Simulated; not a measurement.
# BiSb (model cell, started as NiAs type): following an unstable mode

Aim: this structure of BiSb (model cell, started as NiAs type) is to be tested for unstable modes, and one is followed downhill.

Method: DFT PBEsol, scalar-relativistic, plane waves, PAW.

The structure was built from a prototype and need not be the compound's stable phase.

### Step 1. The structure

Symmetry: P6_3/mmc, No. 194, hexagonal system. Conventional cell: a = 4.349 Å, b = 4.349 Å, c = 7.722 Å, α = 90.00°, β = 90.00°, γ = 120.00°. Nearest to Bi lie 6 Sb at 3.17 Å. Nearest to Sb lie 6 Bi at 3.17 Å. Farther neighbours are not listed.

### Step 2. The dispersion

The cell comes from relaxations at this level that are not shown. The mesh has a single point along some directions, so zone-edge points there are not solved. Linear response on a 2×2×1 q mesh gives force constants as far as a supercell of that size would.

input.yaml

```yaml
crystal:
  lattice:
    - [4.3494389625, 0.0, 0.0]
    - [-2.1747194812, 3.7667246338, 0.0]
    - [0.0, 0.0, 7.7221516649]
  atoms:
    - { symbol: Bi, position: [0.0, 0.0, 0.0] }
    - { symbol: Bi, position: [0.0, 0.0, 0.5] }
    - { symbol: Sb, position: [0.3333333333, 0.6666666667, 0.25] }
    - { symbol: Sb, position: [0.6666666667, 0.3333333333, 0.75] }
kpoints:
  mp_grid: { grid: [10, 10, 6] }
hamiltonian:
  xc: pbesol
scf:
  occupations: { method: methfessel_paxton, width: 0.15 }
output:
  eigenvalues: true
phonons:
  method: dfpt
  qmesh: [2, 2, 1]
  temperatures: { t_max: 1000, t_step: 50 }
  qpath:
    path:
      - [[0.0, 0.0, 0.0], [0.5, 0.0, 0.0], [0.33333333, 0.33333333, 0.0], [0.0, 0.0, 0.0], [0.0, 0.0, 0.5], [0.5, 0.0, 0.5], [0.33333333, 0.33333333, 0.5], [0.0, 0.0, 0.5]]
      - [[0.5, 0.0, 0.5], [0.5, 0.0, 0.0]]
      - [[0.33333333, 0.33333333, 0.5], [0.33333333, 0.33333333, 0.0]]
    npoints: 10
```

Started as:

```
dft run input.yaml --threads 4 --pin off --max-ram 7168MiB --backend cpu --events-out ev --progress --plain --runs-dir out
```

Numbers of over 12 decimals in the logs are rounded to 6 here.

The log of the run:

```text
Engine: dft, aarch64-unknown-linux-gnu
Pseudopotentials: kind: paw
Pseudopotential: Bi, paw, valence charge 15, recommended cutoff 420 eV (normal), Bi.paw
Pseudopotential: Sb, paw, valence charge 15, recommended cutoff 420 eV (normal), Sb.paw
Functional definition: PBEsol
  exchange = pbesol_x
  correlation = pbesol_c
Crystal: 4 atoms, lattice volume = 126.513 Å³
Basis set: ecut = 420 eV, 2467 PW (Γ), exchange–correlation on 60×60×108 points (8 copies of the dense FFT grid, shifted against one another)
Bands: 36, of which v1, the nominal top of the filled ones, is band 30 counted from 1 (29 counted from 0)
Symmetry: 24 space group operations
k-points: 56 of 600
Non-local potential: Bi, projectors of the file, l = 0: 2, l = 1: 2, l = 2: 2, l = 3: 2
Non-local potential: Sb, projectors of the file, l = 0: 2, l = 1: 2, l = 2: 2, l = 3: 2
PAW form: soft (Blöchl's): semilocal exchange-correlation on the pseudo side does not see the compensation charge
PAW frozen core: Bi, regenerated for the run's functional, and the local potential with it (the file was generated under x = pbe(κ = 0.804, μ = 0.219515), c = pbe(β = 0.066725))
PAW frozen core: Sb, regenerated for the run's functional, and the local potential with it (the file was generated under x = pbe(κ = 0.804, μ = 0.219515), c = pbe(β = 0.066725))
PAW one-centre angular grid: Bi, 590 points (default); XC on 64 Gauss nodes
PAW one-centre angular grid: Sb, 590 points (default); XC on 64 Gauss nodes
Initial density: superposition of atomic densities (neutral atoms: chi_scale 0, normalization atom), corrected by the library's trained network
Initial wavefunctions: pseudopotential atomic-orbital guess
Functional: x = pbesol(κ = 0.804, μ = 0.123457), c = pbesol(β = 0.046)
SCF iter   1: F=—  HF=-37299.878275 eV  |F-HF|=—  |Δ(HF+E_count)|=         —  Δρ=2.16e-3  dr2=5.50e-3  ethr=1.77e-3  ⟨swp⟩=6.4  Hψ=8196  notcnv=0
preconditioner: auto → Kerker (q_TF=auto, 2.409 Å⁻¹)  [metal: Δε(μ)=0.008 eV  Ē_g=7.969 eV  σ=0.150 eV  W_gap=0.04  n_scr=34 (ndim 8)  ℏωp=14.8 eV  f_vac=0.000  D(μ)=2.26/eV (n_scr^D=10)]
SCF iter   2: F=—  HF=-37299.874177 eV  |F-HF|=—  |Δ(HF+E_count)|=   4.10e-3  S|Δr|=    0.00e0  Δρ=1.49e-3  dr2=2.32e-3  ethr=9.16e-6  ⟨swp⟩=2.2  Hψ=3595  notcnv=0
SCF iter   3: F=—  HF=-37299.874188 eV  |F-HF|=—  |Δ(HF+E_count)|=   1.09e-5  S|Δr|=    0.00e0  Δρ=7.95e-4  dr2=4.50e-4  ethr=3.86e-6  ⟨swp⟩=2.0  Hψ=3638  notcnv=0
SCF iter   4: F=—  HF=-37299.873910 eV  |F-HF|=—  |Δ(HF+E_count)|=   2.78e-4  S|Δr|=    0.00e0  Δρ=2.57e-4  dr2=5.04e-5  ethr=7.50e-7  ⟨swp⟩=2.0  Hψ=3630  notcnv=0
SCF iter   5: F=—  HF=-37299.873898 eV  |F-HF|=—  |Δ(HF+E_count)|=   1.24e-5  S|Δr|=    0.00e0  Δρ=3.83e-5  dr2=2.33e-6  ethr=8.41e-8  ⟨swp⟩=2.0  Hψ=3636  notcnv=0
SCF iter   6: F=—  HF=-37299.873903 eV  |F-HF|=—  |Δ(HF+E_count)|=   5.03e-6  S|Δr|=    0.00e0  Δρ=1.40e-5  dr2=2.28e-7  ethr=3.88e-9  ⟨swp⟩=2.1  Hψ=3578  notcnv=0
SCF iter   7: F=—  HF=-37299.873903 eV  |F-HF|=—  |Δ(HF+E_count)|=   7.40e-8  S|Δr|=    0.00e0  Δρ=2.62e-6  dr2=1.33e-8  ethr=3.79e-10  ⟨swp⟩=2.0  Hψ=3640  notcnv=0
SCF iter   8: F=—  HF=-37299.873903 eV  |F-HF|=—  |Δ(HF+E_count)|=   2.88e-9  S|Δr|=    0.00e0  Δρ=1.40e-6  dr2=2.50e-9  ethr=2.22e-11  ⟨swp⟩=2.0  Hψ=2524  notcnv=0
SCF iter   9: F=—  HF=-37299.873903 eV  |F-HF|=—  |Δ(HF+E_count)|=  2.47e-10  S|Δr|=    0.00e0  Δρ=8.59e-7  dr2=6.09e-10  ethr=4.17e-12  ⟨swp⟩=2.0  Hψ=3647  notcnv=0
SCF iter  10: F=—  HF=-37299.873903 eV  |F-HF|=—  |Δ(HF+E_count)|=  2.33e-10  S|Δr|=    0.00e0  Δρ=1.93e-7  dr2=3.15e-11  ethr=1.02e-12  ⟨swp⟩=2.0  Hψ=3569  notcnv=0
SCF iter  11: F=-37299.873903 eV  HF=-37299.873903 eV  |F-HF|=1.46e-11  |Δ(HF+E_count)|=  2.91e-11  S|Δr|=    0.00e0  Δρ=2.48e-8  dr2=4.43e-13  ethr=1.00e-12  ⟨swp⟩=9.6  Hψ=10506  notcnv=0
SCF 1 converged in 11 iterations: F = -37299.873903 eV  dr2 = 4.43e-13
  greatest PAW one-centre occupation: 0.996 electrons in one spin orbital (limit 2), on the Sb atom at site 3 (counted from 0), in its partial waves of l = 2
phonons: the bands overlap, so this run is a metal and interpolates without the dipole-dipole term. If the crystal is really an insulator or semiconductor, its LO-TO splitting is missing
NSCF: frozen V_eff on 56 k-points
NSCF: frozen V_eff on 172 k-points
DFPT response loops at q = (0, 0, 0) (fractional): preconditioner auto → Kerker (q_TF=auto, 2.409 Å⁻¹) (partly filled bands, converged f_vac=0.000); β = 1.00, the filter's whole step (`scf.mixing.beta` (0.50) is not read by the response loops under this deck's `scf.mixing.preconditioner`; to damp them name `kerker` or `kerker_dos`, under which they read `scf.mixing.beta`, and type it under 1.00, their step now; both keys bind the ground state too); Broyden in place of MSR1
NSCF: frozen V_eff on 344 k-points
DFPT response loops at q = (0, -0.5, 0) (fractional): mixed as the last ones told, above
SCF converged after 11 iterations
Stability not checked: this state was not tested for a lower state beside it, because cold or Methfessel-Paxton smearing, or corrected tetrahedra, fill the levels in a way that the test cannot read (fill_not_monotonic; see scf.lower_state_search)
Free energy (F): -37299.873903 eV
Harris-Foulkes:  -37299.873903 eV  (|F-HF|=1.46e-11)
Internal energy: -37299.870236 eV  (E = F + TS)
E sigma→0 (E₀):  -37299.872986 eV
Entropy (-TS):   -0.003667 eV (-0.917 meV/atom)
Fermi energy:    10.151993 eV
--- Per-component energies (eV) ---
  E_band       = -535.523160
  E_kinetic    = 1019.954894
  E_local      = -6201.001033  (includes V_loc(G=0)·N_el)
  E_nonlocal   = 1852.626065
  E_hartree    = 2418.679723
  E_xc         = -575.992728
  E_vxc        = -482.088630  (∫ρ·V_xc dr)
  E_paw        = -30018.042054  (= ΣΔE_a)
  E_vpaw       = -1562.372930  (= ΣTr[D̂ρ^β])
  E_aug_tail   = -0.000929  (compensation charges beyond the density's cutoff)
  E_ewald      = -5796.937392
  E_core_change = 0.843218  (= ΣΔE_core)
  E_smearing   = -0.003667  (= −TS)
  E_closure    = 0.000000  (closes the sum)
  Σ components = -37299.873903   (vs F -37299.873903, Δ=0.00e0)
--- Band table (eV; the first three rows and the last of 56) ---
  k-point 0: bands = [... 26 lower, 8.6370, 10.0613, 10.0613, 10.1742, 10.5387, 10.8589, 10.8589, 12.5074, ... 2 higher]
  k-point 1: bands = [... 26 lower, 8.6971, 9.7455, 9.8603, 9.8603, 11.0320, 11.0492, 11.0492, 12.3963, ... 2 higher]
  k-point 2: bands = [... 26 lower, 8.8728, 9.2508, 9.4980, 9.4980, 11.3975, 11.3975, 11.7148, 12.1185, ... 2 higher]
  k-point 55: bands = [... 26 lower, 7.1988, 7.1988, 9.1203, 9.1203, 9.8438, 9.8438, 13.6959, 13.6959, ... 2 higher]
--- Phonons (Γ-DFPT): 4 representative perturbations + reference (Σ response iterations 12) ---
  ASR residual: 3.929e-5 → 0.000e0 eV/Å²; symmetrization residual: 6.076e-5 eV/Å²
  ASR residual per site (eV/Å²): 2.74e-5 2.74e-5 3.93e-5 3.93e-5
  Γ frequencies (cm⁻¹): -76.92 0.00 0.00 0.00 45.60 45.60 89.34 89.34 102.06 102.06 103.89 122.65
--- Phonons (arbitrary-q DFPT): 2 irreducible q on the 2×2×1 mesh ---
  q = [0.0000, 0.0000, 0.0000] (star 1, of the zone-centre solve; hermiticity 2.44e-5, symmetrization 1.31e-10): -76.92 -0.00 0.00 0.00 45.60 45.60 89.34 89.34 102.06 102.06 103.89 122.65
  q = [0.0000, -0.5000, 0.0000] (star 3, 6 solved perturbations in 888 linear systems a pass and spin channel, the states on 172 of 600 k-point pairs; hermiticity 1.96e-5, symmetrization 3.16e-10): -34.77 11.60 15.50 39.01 64.00 65.06 83.14 84.41 98.79 105.45 105.98 106.19
  sum rule: each row above includes the acoustic sum rule's correction from the zone centre's row sums; it moved no ω² by more than (0.30 cm⁻¹)²
  mesh force constants: q→R imaginary residual 2.21e-17; ASR residual 3.929e-5 → 0.000e0 eV/Å²; symmetrization residual 3.997e-15 eV/Å²
  interpolated dispersion: 93 rows × 12 modes
  density of states and harmonic sums: on the 16×16×8 q-mesh, interpolated from the force constants of a 2×2×1 supercell (no non-analytic term)
  largest difference from the sums on the solved wave vectors: F 2.54e-1 eV, S 3.80e-4 and C_V 1.27e-4 eV/K
  zero-point energy: 0.051152 eV/cell   skipped modes (ω ≤ 0): 53, of them read as no rigid motion or as one in doubt: 50 (2.891e-1 modes/cell left out, lowest -76.92 cm⁻¹)   left out of the sums: 2.42e-2 of the cell's modes: C_V's classical limit lies that fraction below 3 k_B per atom; for a crystal, a wire or a layer, F and S can be off by more, and a phonons.interpolated_qmesh denser along its periods is the remedy for the sampling
```

Run time: 3.2 min. Hardware: 4 threads of Arm Neoverse V2, shared host; peak memory 2.2 GiB; 13 min of CPU time.

This step gave:

| Quantity | Value |
| --- | --- |
| volume per atom | 31.63 Å³ |
| gap on the k-mesh | 0 eV |
| sum-rule residual before enforcement | 3.93e-5 eV/Å² |
| point group | 6/mmm |
| highest optical mode at the zone centre (no LO-TO term) | 122.7 cm⁻¹ |
| lowest optical zone-centre mode | -76.92 cm⁻¹ |
| lowest mode on the q mesh (acoustic modes at Γ apart) | -76.92 cm⁻¹ |
| highest frequency at a solved wavevector (no LO-TO term at Γ) | 122.7 cm⁻¹ |

Frequencies (cm⁻¹) solved at each irreducible wavevector; negative means imaginary. Frequencies by wavevector, by row:

```tsv
q in reciprocal lattice units	star	mode 1	mode 2	mode 3	mode 4	mode 10	mode 11	mode 12
0 0 0	1	-76.9	0	0	0	102.1	103.9	122.7
0 -0.5 0	3	-34.8	11.6	15.5	39	105.5	106	106.2
```

Symmetry leaves 2 wavevectors to solve. The lowest mode among them, the acoustic zeros apart, lies at Γ and is imaginary, 76.9i cm⁻¹, so the energy falls along it.

### Step 3. The mode frozen in, largest atomic shift 0 Å

The mode followed lies at q = (0, -0.5, 0) with frequency 34.8i cm⁻¹, one of the unstable modes though not the softest. At small amplitude the distorted cell has space group no. 62 by a symmetry search on the positions. The undistorted cell that holds it gives the zero of energy on the same k mesh.

System of this step: BiSb (model cell, started as NiAs type). Symmetry: P6_3/mmc, No. 194, hexagonal system. The conventional cell has a = 4.349 Å, b = 4.349 Å, c = 7.722 Å, α = 90.00°, β = 90.00°, γ = 120.00°. Nearest to Bi lie 6 Sb at 3.17 Å. Nearest to Sb lie 6 Bi at 3.17 Å. Farther neighbours are not listed.

input.yaml

```yaml
crystal:
  lattice:
    - [4.3494389625, 0.0, 0.0]
    - [1.0e-10, 7.5334492675, 0.0]
    - [0.0, 0.0, 7.7221516649]
  atoms:
    - { symbol: Bi, position: [0.5, 0.5, 0.0] }
    - { symbol: Bi, position: [0.0, 0.0, 0.0] }
    - { symbol: Bi, position: [0.5, 0.5, 0.5] }
    - { symbol: Bi, position: [0.0, 0.0, 0.5] }
    - { symbol: Sb, position: [0.0, 0.3333333333, 0.25] }
    - { symbol: Sb, position: [0.5, 0.8333333333, 0.25] }
    - { symbol: Sb, position: [0.5, 0.1666666667, 0.75] }
    - { symbol: Sb, position: [1.0, 0.6666666667, 0.75] }
kpoints:
  mp_grid: { grid: [8, 4, 4] }
hamiltonian:
  xc: pbesol
scf:
  occupations: { method: methfessel_paxton, width: 0.15 }
output:
  forces: true
  stress: true
  eigenvalues: true
```

The log of the run:

```text
[...]
Crystal: 8 atoms, lattice volume = 253.026 Å³
Basis set: ecut = 420 eV, 4975 PW (Γ), exchange–correlation on 60×108×108 points (8 copies of the dense FFT grid, shifted against one another)
Bands: 72, of which v1, the nominal top of the filled ones, is band 60 counted from 1 (59 counted from 0)
Symmetry: 16 space group operations
[...]
k-points: 45 of 128
[...]
k-point 0: bands = [... 56 lower, 9.7770, 9.8228, 10.0573, 10.0655, 10.0667, 10.1695, 10.5403, 10.8489, ... 8 higher]
  k-point 1: bands = [... 56 lower, 8.7709, 9.4880, 9.6829, 9.6855, 11.0333, 11.2124, 11.2143, 11.2344, ... 8 higher]
  k-point 2: bands = [... 56 lower, 9.1464, 9.1464, 9.1497, 9.1497, 11.6462, 11.6462, 11.7656, 11.7656, ... 8 higher]
  k-point 44: bands = [... 56 lower, 7.7427, 7.7427, 7.7427, 7.7427, 11.6455, 11.6455, 11.6455, 11.6455, ... 8 higher]
[key lines of the parts left out:]
SCF converged after 8 iterations
Free energy (F): -74599.699592 eV
Fermi energy:    10.100514 eV
P = ⅓ Tr σ = 0.0484 GPa (0.484 kbar)
```

Wall time 10 s (4 threads); peak memory 1.1 GiB.

This step gave:

```
pressure                         : 0.04840 GPa
energy from the undistorted cell : 0 meV/atom
```

The run ends at a pressure of 0.05 GPa, with forces up to 0.024 eV/Å.

### Step 4. The mode frozen in, largest atomic shift 0.08 Å

The atoms are moved along the unstable eigenvector, the largest shift by 0.08 Å, with the cell fixed.

input.yaml, the sections that differ from step 3:

```yaml
crystal:
  lattice:
    - [4.3494389625, 0.0, 0.0]
    - [1.0e-10, 7.5334492675, 0.0]
    - [0.0, 0.0, 7.7221516649]
  atoms:
    - { symbol: Bi, position: [0.5, 0.5027634451, -0.0032723685] }
    - { symbol: Bi, position: [0.0, -0.0027634451, 0.0032723685] }
    - { symbol: Bi, position: [0.5, 0.4972365549, 0.4967276315] }
    - { symbol: Bi, position: [0.0, 0.0027634451, 0.5032723685] }
    - { symbol: Sb, position: [0.0, 0.3333333333, 0.2603598069] }
    - { symbol: Sb, position: [0.5, 0.8333333333, 0.2396401931] }
    - { symbol: Sb, position: [0.5, 0.1666666667, 0.7396401931] }
    - { symbol: Sb, position: [1.0, 0.6666666667, 0.7603598069] }
# kpoints, hamiltonian, scf, output: as in step 3
```

The log of the run:

```text
[...]
Crystal: 8 atoms, lattice volume = 253.026 Å³
Basis set: ecut = 420 eV, 4975 PW (Γ), exchange–correlation on 60×108×108 points (8 copies of the dense FFT grid, shifted against one another)
Bands: 72, of which v1, the nominal top of the filled ones, is band 60 counted from 1 (59 counted from 0)
Symmetry: 8 space group operations
[...]
k-points: 45 of 128
[...]
k-point 0: bands = [... 56 lower, 9.6343, 9.7268, 9.9958, 10.0481, 10.2282, 10.3496, 10.5444, 10.8395, ... 8 higher]
  k-point 1: bands = [... 56 lower, 8.7765, 9.5082, 9.6357, 9.6844, 10.9668, 11.2436, 11.2719, 11.2846, ... 8 higher]
  k-point 2: bands = [... 56 lower, 9.1283, 9.1283, 9.1559, 9.1559, 11.5563, 11.5563, 11.7825, 11.7825, ... 8 higher]
  k-point 44: bands = [... 56 lower, 7.7418, 7.7418, 7.7418, 7.7418, 11.6606, 11.6606, 11.6606, 11.6606, ... 8 higher]
[key lines of the parts left out:]
SCF converged after 8 iterations
Free energy (F): -74599.713293 eV
Fermi energy:    10.100215 eV
P = ⅓ Tr σ = 0.2972 GPa (2.972 kbar)
```

The job ended after 11 s (4 threads; peak memory 1.1 GiB).

This step gave:

```yaml
pressure: 0.2972 GPa
energy_from_the_undistorted_cell: -1.79 meV/atom
```

The energy, extrapolated to zero smearing, is -1.79 meV/atom against the undistorted cell.

The run ends at a pressure of 0.30 GPa, with forces up to 0.036 eV/Å.

### Step 5. Energy along the mode, all amplitudes (two of the runs are shown above)

An imaginary frequency means negative curvature, so the energy should fall and then rise again as anharmonic terms take over.

Numbers from this step:

* depth at the lowest point sampled: 1.79 meV/atom
* largest atomic shift at that point: 0.08 Å

Table of energy from the parent by largest atomic shift:

```tsv
largest atomic shift (Å)	energy from the parent (meV/atom)
0.0000	0
0.0400	-0.722
0.0800	-1.79
0.1400	-0.852
0.2200	10.7
```

Displacement at unit largest shift by atom:

```tsv
atom	x (Å)	y (Å)	z (Å)	size
Bi1	0.00	0.26	-0.32	0.41
Bi2	0.00	-0.26	0.32	0.41
Bi3	0.00	-0.26	-0.32	0.41
Bi4	0.00	0.26	0.32	0.41
Sb5	0.00	0.00	1.00	1.00
Sb6	0.00	0.00	-1.00	1.00
Sb7	0.00	0.00	-1.00	1.00
Sb8	0.00	0.00	1.00	1.00
```

The lowest of the steps tried is at 0.08 Å, 1.79 meV/atom below the parent; the bottom of the well need not coincide with a step.

(Continued in part 2 of 3.)

[Logs are printed without paths, hosts, clocks, repeated set-up lines and the standing remarks that a program may print on its own settings, such as how far it seeks lower states.]

[Hosts, paths, dates, database ids (printed as entryN), source tags and the programs' standing remarks are cut or masked in the printed files.]
